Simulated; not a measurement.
# Simulated STM of Rh(111)-(√3×√3)R30°-La, hcp site, part 2 of 3

Aim: Tersoff-Hamann images and vacuum spectra of Rh(111)-(√3×√3)R30°-La, hcp site.

Plane-wave DFT, PBE-D3(BJ), built-in PAW (the session's first sound run).

So far, work function, upper face (eV): step 2 (relaxing the slab) 2.49.

**3. Images and spectra**

This step: plane-wave DFT, PBE-D3(BJ), built-in PAW; Tersoff-Hamann images.

In the Tersoff-Hamann model the current follows the density of the states between the Fermi level and the bias, at the tip's place. That density is a faint tail, so the mesh is dense, empty bands are added and converged tightly, and narrow windows give the spectrum.

input.yaml

```yaml
crystal:
  lattice:
    - [4.6540305113, 0.0, 0.0]
    - [2.3270152556, 4.0305086528, 0.0]
    - [0.0, 0.0, 26.7850160291]
  atoms:
    - { symbol: Rh, position: [-1.7e-09, 0.0, 0.3173416059] }
    - { symbol: Rh, position: [0.333333335, 0.3333333317, 0.3173416059] }
    - { symbol: Rh, position: [0.6666666667, 0.6666666683, 0.3173416059] }
    - { symbol: Rh, position: [0.0, 0.6666666667, 0.3992504993] }
    - { symbol: Rh, position: [0.3333333333, 0.0, 0.3992504993] }
    - { symbol: Rh, position: [0.6666666667, 0.3333333333, 0.3992504993] }
    - { symbol: Rh, position: [0.0, 0.3333333333, 0.4796509962] }
    - { symbol: Rh, position: [0.3333333333, 0.6666666667, 0.4796509962] }
    - { symbol: Rh, position: [0.6666666667, 0.0, 0.4803017504] }
    - { symbol: Rh, position: [0.011838139, 0.0, 0.5637196807] }
    - { symbol: Rh, position: [0.3214951943, 0.3451714724, 0.5637196807] }
    - { symbol: Rh, position: [0.6666666667, 0.6548285276, 0.5637196807] }
    - { symbol: La, position: [0.6666666667, 1.0, 0.6417318469] }
kpoints:
  mp_grid: { grid: [18, 18, 1] }
hamiltonian:
  xc: pbe
  dispersion: d3bj
scf:
  occupations: { method: fermi_dirac, width: 0.05 }
  convergence: { dr2_threshold: 1.0e-09 }
  n_extra_bands: 26
efield:
  axis: 3
  dipole_correction: true
  ramp_position: 0.97
  ramp_width: 0.06
output:
  band_densities:
    - { e_range: [-0.05, 0] }
    - { e_range: [-0.4, 0] }
    - { e_range: [-1.2, 0] }
    - { e_range: [0, 0.05] }
    - { e_range: [0, 0.4] }
    - { e_range: [0, 1.2] }
    - { e_range: [-2.0, -1.8] }
    - { e_range: [-1.8, -1.6] }
    - { e_range: [-1.6, -1.4] }
    - { e_range: [-1.4, -1.2] }
    - { e_range: [-1.2, -1.0] }
    - { e_range: [-1.0, -0.8] }
    - { e_range: [-0.8, -0.6] }
    - { e_range: [-0.6, -0.4] }
    - { e_range: [-0.4, -0.2] }
    - { e_range: [-0.2, 0.0] }
    - { e_range: [0.0, 0.2] }
    - { e_range: [0.2, 0.4] }
    - { e_range: [0.4, 0.6] }
    - { e_range: [0.6, 0.8] }
    - { e_range: [0.8, 1.0] }
    - { e_range: [1.0, 1.2] }
    - { e_range: [1.2, 1.4] }
    - { e_range: [1.4, 1.6] }
    - { e_range: [1.6, 1.8] }
    - { e_range: [1.8, 2.0] }
  band_residual_tolerance: 0.0001
  dos: { projected: true, e_range: [-5, 4] }
  write_potential: true
  write_density: true
  volumetric_format: npy
```

The run is started by

```
$ dft run input.yaml --threads 4 --pin off --max-ram 6144MiB --backend cpu --events-out ev --progress --plain --runs-dir out
```

Numbers of over 12 decimals in the logs are rounded to 6 here.

Output:

```text
La: projections on atomic orbitals take those of the free atom [Kr 4d10] 4f0 5s2 5p6 5d1 6s2, of charge +0.00 (hamiltonian.pseudopotentials.projection_atoms); the dataset's partial waves leave at most 1.9e-5 of an orbital's norm unspanned inside its sphere
[...]
Crystal: 13 atoms, lattice volume = 502.436 Å³
Basis set: ecut = 420 eV, 9875 PW (Γ)
Bands: 134, of which v1, the nominal top of the filled ones, is band 108 counted from 1 (107 counted from 0)
Symmetry: 6 space group operations
[...]
k-points: 37 of 324 (time reversal used)
[...]
SCF iter   1: F=—  HF=-83089.636915 eV  |F-HF|=—  |Δ(HF+E_count)|=         —  Δρ=1.69e-2  dr2=4.96e1  ethr=1.77e-3  p=0.369 e·Å  D=1.33e-1 V/Å  ΔV_dip=-3.56 eV  dr2_dipole=2.93e1  V_vac-E_F(+/−)=1.55/5.11 eV  ⟨swp⟩=7.4  Hψ=20847  notcnv=0  defer=51
[...]
SCF iter  14: F=-83088.997136 eV  HF=-83088.997136 eV  |F-HF|=1.46e-10  |Δ(HF+E_count)|=  2.33e-10  Δρ=1.00e-7  dr2=1.68e-10  ethr=1.00e-12  p=0.275 e·Å  D=9.92e-2 V/Å  ΔV_dip=-2.66 eV  dr2_dipole=1.69e-11  V_vac-E_F(+/−)=2.48/5.14 eV  ⟨swp⟩=19.0  Hψ=16174  notcnv=0
SCF 1 converged in 14 iterations: F = -83088.997136 eV  dr2 = 1.68e-10
[...]
NSCF: frozen V_eff on 15 k-points
efield: sawtooth ramp at fractional position 0.9700 (kept from the solve that this one continues, or follows in the run), width 0.0600; the density the first Hamiltonian is built on has a dipole p = 0.275 e·Å; the dipole correction subtracts the counter field D = 9.92e-2 V/Å, which shifts the + side's vacuum level by -2.66 eV against the − side's; the planar-averaged density in the ramp window peaks in size at 1.7e-6 e/Å³
[...]
SCF converged after 14 iterations
Free energy (F): -83088.997136 eV
[...]
Internal energy: -83088.834799 eV  (E = F + TS)
E sigma→0 (E₀):  -83088.915967 eV
Entropy (-TS):   -0.162337 eV (-12.487 meV/atom)
Fermi energy:    5.969124 eV
Dipole field:    D = 0.099168 V/Å  (p = 0.275353 e·Å, saw-weighted, corrected)
Work function:   Φ+ = 2.4817 eV   Φ− = 5.1379 eV
[...]
--- Band table (eV; the first three rows and the last of 37) ---
  k-point 0: bands = [... 104 lower, 5.3802, 5.3802, 5.8386, 5.8386, 6.0187, 6.0187, 6.1571, 6.1952, ... 22 higher]
  k-point 1: bands = [... 104 lower, 5.3800, 5.4228, 5.8011, 5.8357, 5.9840, 6.0125, 6.1374, 6.1549, ... 22 higher]
  k-point 2: bands = [... 104 lower, 5.3698, 5.4565, 5.5764, 5.8334, 5.9299, 6.0152, 6.1284, 6.1747, ... 22 higher]
  k-point 36: bands = [... 104 lower, 5.7417, 5.7417, 5.8661, 5.8661, 5.9237, 5.9402, 6.0206, 6.0206, ... 22 higher]
--- Band densities, each state counted as filled ---
  window                                       electrons  max residual (eV)  cut levels
  e_range: [-0.05, 0]                           1.098765             2.7e-6           0
  e_range: [-0.4, 0]                            6.975309             2.7e-6           0
  e_range: [-1.2, 0]                           22.839506             2.7e-6           0
  e_range: [0, 0.05]                            1.290123             7.3e-6           0
  e_range: [0, 0.4]                             8.246914             1.7e-5           0
  e_range: [0, 1.2]                            19.370370             4.7e-5           0
  e_range: [-2, -1.8]                           3.055556             2.5e-6           0
  e_range: [-1.8, -1.6]                         4.530864             2.5e-6           0
  e_range: [-1.6, -1.4]                         3.870370             2.5e-6           0
  e_range: [-1.4, -1.2]                         3.512346             2.5e-6           0
  e_range: [-1.2, -1]                           4.185185             2.4e-6           0
  e_range: [-1, -0.8]                           4.302469             2.5e-6           0
  e_range: [-0.8, -0.6]                         3.858025             2.5e-6           0
  e_range: [-0.6, -0.4]                         3.518519             2.5e-6           0
  e_range: [-0.4, -0.2]                         3.006173             2.5e-6           0
  e_range: [-0.2, 0]                            3.969136             2.7e-6           0
  e_range: [0, 0.2]                             3.820988             1.5e-5           0
  e_range: [0.2, 0.4]                           4.425926             1.7e-5           0
  e_range: [0.4, 0.6]                           4.370370             4.5e-5           0
  e_range: [0.6, 0.8]                           3.407407             4.6e-5           0
  e_range: [0.8, 1]                             1.870370             4.7e-5           0
  e_range: [1, 1.2]                             1.475309             4.1e-5           0
  e_range: [1.2, 1.4]                           1.425926             3.2e-5           0
  e_range: [1.4, 1.6]                           1.154321             3.5e-5           0
  e_range: [1.6, 1.8]                           1.567901             2.8e-5           0
  e_range: [1.8, 2]                             1.555556             3.0e-5           0
```

The job ended after 3.1 min (4 threads of Arm Neoverse V2, shared host; peak memory 3.2 GiB).

The column dr2 measures how far the density is from self-consistency, as an energy; F and HF (Harris–Foulkes) agree once it is small.

This step gave:

```yaml
energy_at_zero_smearing: -83088.9160 eV
work_function_upper_face: 2.482 eV
work_function_lower_face: 5.138 eV
dipole_along_the_normal: 0.2754 e·Å
decay_constant_at_minus_0p05_v: 0.7565 Å⁻¹
decay_constant_at_minus_0p4_v: 0.7686 Å⁻¹
decay_constant_at_minus_1p2_v: 0.8070 Å⁻¹
decay_constant_at_plus_0p05_v: 0.7487 Å⁻¹
decay_constant_at_plus_0p4_v: 0.7074 Å⁻¹
decay_constant_at_plus_1p2_v: 0.6008 Å⁻¹
step_between_the_vacuum_levels: -2.656 eV
```

Tip height over the top atom over a1 and a2. Constant current at the density 2.305e-04 e/Å^3, sample bias +0.05 V.

Values in Å, 16 rows by 16 columns:
```
2.50 2.48 2.46 2.46 2.47 2.50 2.52 2.54 2.56 2.56 2.56 2.57 2.57 2.56 2.55 2.53
2.51 2.49 2.47 2.46 2.46 2.48 2.50 2.52 2.54 2.55 2.56 2.56 2.57 2.56 2.56 2.54
2.52 2.50 2.47 2.46 2.45 2.46 2.47 2.49 2.51 2.53 2.54 2.55 2.56 2.56 2.56 2.55
2.53 2.50 2.48 2.46 2.45 2.44 2.45 2.47 2.49 2.50 2.52 2.53 2.54 2.55 2.55 2.54
2.52 2.50 2.48 2.46 2.45 2.44 2.44 2.45 2.46 2.48 2.49 2.50 2.52 2.53 2.53 2.53
2.51 2.50 2.48 2.46 2.45 2.44 2.44 2.45 2.45 2.46 2.47 2.48 2.49 2.50 2.51 2.51
2.49 2.48 2.48 2.47 2.46 2.45 2.45 2.45 2.46 2.46 2.46 2.46 2.47 2.48 2.48 2.49
2.47 2.47 2.47 2.46 2.46 2.46 2.46 2.46 2.47 2.47 2.47 2.46 2.46 2.46 2.46 2.46
2.45 2.46 2.46 2.46 2.46 2.47 2.48 2.48 2.49 2.49 2.48 2.48 2.47 2.46 2.45 2.45
2.44 2.45 2.45 2.46 2.47 2.48 2.49 2.50 2.51 2.51 2.51 2.50 2.48 2.46 2.45 2.44
2.44 2.44 2.45 2.46 2.48 2.49 2.50 2.52 2.53 2.53 2.53 2.52 2.50 2.48 2.46 2.45
2.45 2.44 2.45 2.47 2.49 2.50 2.52 2.53 2.54 2.55 2.55 2.54 2.53 2.50 2.48 2.46
2.46 2.45 2.46 2.47 2.49 2.51 2.53 2.54 2.55 2.56 2.56 2.56 2.55 2.52 2.50 2.47
2.47 2.46 2.46 2.48 2.50 2.52 2.54 2.55 2.56 2.56 2.57 2.56 2.56 2.54 2.51 2.49
2.48 2.46 2.46 2.47 2.50 2.52 2.54 2.56 2.56 2.56 2.57 2.57 2.56 2.55 2.53 2.50
2.49 2.47 2.46 2.47 2.49 2.51 2.53 2.55 2.56 2.57 2.57 2.57 2.56 2.56 2.54 2.52
```
Columns: a1 from 0 to 0.938; rows upwards: a2 from 0 to 0.938.

Tip height over the top atom over a1 and a2. Constant current at the density 2.830e-03 e/Å^3, sample bias +1.2 V.

Ten even steps from '_' (3.88 Å) to '@' (4.04 Å):
```
**%%%%@@@@%%##++==::..____..--++
**##%%@@@@@@%%##++--::....::--==
**##%%@@@@@@%%%%**++==--::----++
**##%%@@@@@@@@%%%%##**++======++
##%%%%@@@@@@@@@@@@%%##****++****
##%%%%@@@@@@@@@@@@@@%%%%########
%%%%@@@@@@@@@@@@@@@@@@%%%%%%%%%%
@@@@@@@@@@@@@@@@@@@@@@@@@@@@@@@@
@@@@@@@@%%%%%%%%%%%%%%@@@@@@@@@@
@@@@@@@@%%%%##########%%%%@@@@@@
@@@@@@@@%%##****++****##%%%%@@@@
@@@@@@%%%%##**++======++**##%%@@
@@@@@@%%%%**++==--::----++**##%%
%%@@@@@@%%##++--::....::--==**##
%%%%@@@@%%##++==::..____..--++**
##%%@@@@%%##**==--..______::==++
```
Columns: a1 from 0 to 0.938; rows upwards: a2 from 0 to 0.938.

Tip height over the top atom over a1 and a2. Constant current at the density 2.125e-04 e/Å^3, sample bias -0.05 V.

Values in Å, 16 rows by 16 columns:
```
2.50 2.48 2.46 2.46 2.47 2.48 2.51 2.54 2.56 2.58 2.60 2.60 2.60 2.59 2.56 2.53
2.51 2.48 2.46 2.45 2.46 2.47 2.49 2.51 2.54 2.56 2.58 2.59 2.59 2.58 2.57 2.54
2.52 2.49 2.47 2.45 2.45 2.45 2.47 2.49 2.51 2.53 2.55 2.56 2.57 2.57 2.56 2.54
2.52 2.50 2.47 2.45 2.44 2.44 2.45 2.46 2.48 2.50 2.52 2.53 2.55 2.55 2.55 2.54
2.51 2.49 2.47 2.46 2.44 2.44 2.44 2.45 2.46 2.48 2.49 2.50 2.52 2.52 2.53 2.52
2.50 2.49 2.47 2.46 2.45 2.44 2.44 2.44 2.45 2.46 2.47 2.48 2.49 2.50 2.50 2.50
2.48 2.48 2.47 2.46 2.45 2.45 2.44 2.45 2.45 2.46 2.46 2.46 2.47 2.47 2.48 2.48
2.46 2.46 2.46 2.46 2.46 2.46 2.46 2.46 2.46 2.46 2.46 2.46 2.46 2.46 2.46 2.46
2.45 2.45 2.46 2.46 2.46 2.47 2.47 2.48 2.48 2.48 2.48 2.47 2.46 2.45 2.45 2.44
2.44 2.44 2.45 2.46 2.47 2.48 2.49 2.50 2.50 2.50 2.50 2.49 2.47 2.46 2.45 2.44
2.44 2.44 2.45 2.46 2.48 2.49 2.50 2.52 2.52 2.53 2.52 2.51 2.49 2.47 2.46 2.44
2.44 2.44 2.45 2.46 2.48 2.50 2.52 2.53 2.55 2.55 2.55 2.54 2.52 2.50 2.47 2.45
2.45 2.45 2.45 2.47 2.49 2.51 2.53 2.55 2.56 2.57 2.57 2.56 2.54 2.52 2.49 2.47
2.46 2.45 2.46 2.47 2.49 2.51 2.54 2.56 2.58 2.59 2.59 2.58 2.57 2.54 2.51 2.48
2.48 2.46 2.46 2.47 2.48 2.51 2.54 2.56 2.58 2.60 2.60 2.60 2.59 2.56 2.53 2.50
2.49 2.47 2.46 2.46 2.48 2.50 2.52 2.55 2.58 2.59 2.60 2.61 2.60 2.58 2.55 2.52
```
Columns: a1 from 0 to 0.938; rows upwards: a2 from 0 to 0.938.

Tip height over the top atom over a1 and a2. Constant current at the density 2.654e-05 e/Å^3, sample bias -0.05 V.

Values in Å, 16 rows by 16 columns:
```
4.004 3.994 3.987 3.984 3.986 3.992 4.001 4.012 4.023 4.033 4.039 4.041 4.040 4.035 4.026 4.015
4.007 3.996 3.988 3.983 3.983 3.986 3.994 4.003 4.014 4.024 4.032 4.036 4.037 4.034 4.027 4.017
4.007 3.997 3.989 3.983 3.980 3.982 3.987 3.995 4.004 4.013 4.022 4.027 4.030 4.029 4.024 4.017
4.006 3.997 3.989 3.983 3.979 3.978 3.981 3.987 3.994 4.002 4.010 4.016 4.020 4.021 4.018 4.013
4.002 3.996 3.989 3.983 3.979 3.977 3.978 3.981 3.986 3.993 3.999 4.005 4.009 4.011 4.010 4.007
3.997 3.993 3.988 3.983 3.980 3.978 3.977 3.979 3.982 3.986 3.990 3.994 3.998 4.000 4.001 3.999
3.991 3.989 3.986 3.984 3.982 3.980 3.980 3.980 3.981 3.983 3.985 3.987 3.989 3.991 3.992 3.992
3.985 3.985 3.985 3.984 3.984 3.984 3.984 3.985 3.985 3.985 3.985 3.984 3.984 3.984 3.984 3.985
3.980 3.981 3.983 3.985 3.987 3.989 3.991 3.992 3.992 3.991 3.989 3.986 3.984 3.982 3.980 3.980
3.977 3.979 3.982 3.986 3.990 3.994 3.998 4.000 4.001 3.999 3.997 3.993 3.988 3.983 3.980 3.978
3.977 3.978 3.981 3.986 3.993 3.999 4.005 4.009 4.011 4.010 4.007 4.002 3.996 3.989 3.983 3.979
3.979 3.978 3.981 3.987 3.994 4.002 4.010 4.016 4.020 4.021 4.018 4.013 4.006 3.997 3.989 3.983
3.983 3.980 3.982 3.987 3.995 4.004 4.013 4.022 4.027 4.030 4.029 4.024 4.017 4.007 3.997 3.989
3.988 3.983 3.983 3.986 3.994 4.003 4.014 4.024 4.032 4.036 4.037 4.034 4.027 4.017 4.007 3.996
3.994 3.987 3.984 3.986 3.992 4.001 4.012 4.023 4.033 4.039 4.041 4.040 4.035 4.026 4.015 4.004
3.999 3.991 3.985 3.985 3.989 3.997 4.008 4.019 4.030 4.038 4.042 4.042 4.039 4.032 4.022 4.010
```
Columns: a1 from 0 to 0.938; rows upwards: a2 from 0 to 0.938.

Density over a1 and a2. Constant height 4 Å over the top atom, sample bias +1.2 V.

Ten even steps from '0' (2.48 × 1e-3 e/Å³) to '9' (2.98 × 1e-3 e/Å³):
```
6789986532000134
6789987653211124
6789998765322234
6789999876544345
6789999988765556
7889999998877767
8889999999988888
9999999999999999
9999888888889999
9998877767788999
9998876555667899
9998765443456789
9998765322234678
8998765321112467
7899865320001346
7899876421000235
```
Columns: a1 from 0 to 0.938; rows upwards: a2 from 0 to 0.938.

The local density of states 4 A over the top atom by energy, zero at the Fermi level; values in e/(Å³ eV):

```csv
energy (eV),mean over the cell,over La (atom 13)
-1.90,5.0e-5,6.2e-5
-1.70,4.5e-5,6.0e-5
-1.50,2.0e-4,2.5e-4
-1.30,1.5e-4,1.7e-4
-1.10,1.5e-4,1.6e-4
-0.90,1.8e-4,2.1e-4
-0.70,8.3e-5,1.1e-4
-0.50,2.1e-4,2.4e-4
-0.30,2.2e-4,2.5e-4
-0.10,6.0e-4,6.5e-4
-0.03,5.3e-4,5.7e-4
0.03,5.9e-4,6.1e-4
0.10,6.4e-4,6.6e-4
0.30,8.0e-4,7.8e-4
0.50,0.00126,0.00121
0.70,0.00233,0.00217
0.90,0.00438,0.00386
1.10,0.00475,0.00374
1.30,0.00264,0.00254
1.50,0.00287,0.00342
1.70,0.00290,0.00443
1.90,0.00362,0.00681
```

States from 0 to 0.05 eV. Table of planar mean of the window's density by height over the top atom:

```csv
height over the top atom (Å),planar mean of the window's density (e/Å³)
1.50,5.7e-4
1.75,4.8e-4
2.00,3.9e-4
2.25,3.0e-4
2.50,2.3e-4
2.75,1.7e-4
3.00,1.2e-4
3.25,8.8e-5
3.50,6.2e-5
3.75,4.3e-5
4.00,2.9e-5
4.25,2.0e-5
4.50,1.4e-5
4.75,9.2e-6
5.00,6.2e-6
5.25,4.1e-6
5.50,2.7e-6
5.75,1.8e-6
6.00,1.2e-6
6.25,7.7e-7
6.50,5.0e-7
6.75,3.2e-7
7.00,2.1e-7
7.25,1.4e-7
```

Projected DOS per atom over height of the atomic layer and energy from the Fermi level. Layers: Rh3 Rh3 Rh3 Rh3 La from below.

Values in states/eV, 22 rows by 5 columns, each cell a mean:
```
 0.2  0.3  0.2  0.3  2.8
 0.2  0.1  0.1  0.4  3.7
 0.2  0.2  0.2  0.4  7.5
 0.2  0.2  0.2  0.3 23.2
 0.3  0.2  0.2  0.2  5.2
 0.3  0.2  0.3  0.4  3.0
 0.4  0.2  0.3  0.5  2.4
 1.1  1.3  1.2  0.9  1.3
 1.9  2.1  2.0  1.1  1.0
 1.8  1.5  1.3  1.2  0.9
 1.7  1.1  1.2  1.4  0.7
 2.1  1.3  1.5  1.6  1.1
 1.7  1.0  1.5  1.5  1.1
 1.9  1.3  1.4  2.0  1.0
 1.9  0.9  0.9  1.6  0.8
 2.4  1.7  1.7  2.0  0.7
 2.0  2.2  2.1  2.5  0.7
 1.2  1.5  1.5  1.6  0.4
 1.1  1.1  1.3  1.3  0.3
 1.2  1.2  1.2  1.3  0.2
 1.4  1.4  1.2  1.6  0.2
 1.3  1.6  1.4  1.2  0.2
```
Columns: height of the atomic layer (Å) from 8.5 to 17.2; rows upwards: energy from the Fermi level (eV) from -4.97 to 3.64.

Band density in the ca plane at fractional y = 0.000, with atoms of Rh and La within 0.2 Å of it.

Ten steps, logarithmic in the rise over the least value, from '0' (0.00 × 1e-2 Å⁻³) to '9' (8.83 × 1e-2 Å⁻³), each cell a mean:
```
88874011100011111477644321111100000000000000
56652011110244431245532221111100000000000000
23321011101477652112211122221100000000000000
11110011101578863100010133332110000000000000
21110012111578863110010133332110000000000000
22211345431356642111111123321100000000000000
11112578763122221011111112211100000000000000
11112689973001100011111111111100000000000000
11112588873011100012211111111100000000000000
45421356652011110134433211111000000000000000
77663123320011110256664321111000000000000000
99985101100011101478865321111000000000000000
```
Columns run along c (16.0 Å, from fractional 0.30 to 0.90 of the cell), rows up along a (4.7 Å). Atoms in or near the plane, at fractional coordinates: Rh at (0.32, 0.00), Rh at (0.40, 0.33), Rh at (0.48, 0.67), Rh at (0.56, 0.01), La at (0.64, 0.67).

Band density in the ca plane at fractional y = 0.000, with atoms of Rh and La within 0.2 Å of it.

Ten steps, logarithmic in the rise over the least value, from '0' (0.00 Å⁻³) to '9' (0.44 Å⁻³), each cell a mean:
```
88974111110122212578754321111110000000000000
66752112211345431356643321111110000000000000
33321112111578752122322233322110000000000000
22110111101579863111111234432111000000000000
22211122111578863111111234432110000000000000
22211355432466652111111123322110000000000000
22212578753223321111111112221110000000000000
11113689873111110111111111111110000000000000
22212578873111110122222111111110000000000000
55432357752112211245543221111100000000000000
88763123321112211367765321111100000000000000
99985101110011111579875422111110000000000000
```
Columns run along c (16.0 Å, from fractional 0.30 to 0.90 of the cell), rows up along a (4.7 Å). Atoms in or near the plane, at fractional coordinates: Rh at (0.32, 0.00), Rh at (0.40, 0.33), Rh at (0.48, 0.67), Rh at (0.56, 0.01), La at (0.64, 0.67).

Band density in the ca plane at fractional y = 0.000, with atoms of Rh and La within 0.2 Å of it.

Values in units of 1e-1 Å⁻³, 7 rows by 16 columns, each cell a mean:
```
7.0 2.3 0.2 0.2 0.6 0.4 2.3 4.0 1.0 0.2 0.1 0.0 0.0 0.0 0.0 0.0
0.9 0.4 0.2 0.2 4.6 2.8 0.3 0.6 0.5 0.5 0.2 0.1 0.0 0.0 0.0 0.0
0.3 0.1 0.3 0.2 4.5 4.9 0.2 0.2 0.3 0.7 0.2 0.1 0.0 0.0 0.0 0.0
0.4 0.3 3.1 1.0 1.1 1.5 0.2 0.3 0.2 0.5 0.2 0.1 0.0 0.0 0.0 0.0
0.3 0.4 6.3 3.0 0.1 0.2 0.2 0.2 0.2 0.2 0.1 0.0 0.0 0.0 0.0 0.0
1.9 0.6 2.3 2.0 0.2 0.2 0.8 1.6 0.4 0.1 0.1 0.0 0.0 0.0 0.0 0.0
9.7 2.7 0.2 0.2 0.2 0.2 3.4 6.7 1.0 0.2 0.1 0.0 0.0 0.0 0.0 0.0
```
Columns run along c (16.0 Å, from fractional 0.30 to 0.90 of the cell), rows up along a (4.7 Å). Atoms in or near the plane, at fractional coordinates: Rh at (0.32, 0.00), Rh at (0.40, 0.33), Rh at (0.48, 0.67), Rh at (0.56, 0.01), La at (0.64, 0.67).

By hand: a state at energy E under a flat barrier decays with κ = 0.512 √(barrier in eV) Å⁻¹. For the window at +0.05 V the mean barrier is 2.48 − (+0.03) = 2.46 eV, so κ = 0.80 Å⁻¹ for states at the zone centre; the fit gives 0.75 Å⁻¹. It is smaller, as where the barrier has not reached its full height so near the surface.

Over the biases and setpoints the corrugation runs from 0.0058 to 0.33 Å.

[end of part 2 of 3]

[Logs are printed without paths, hosts, clocks, repeated set-up lines and the standing remarks that a program may print on its own settings, such as how far it seeks lower states.]

[Hosts, paths, dates, database ids (printed as entryN), source tags and the programs' standing remarks are cut or masked in the printed files.]
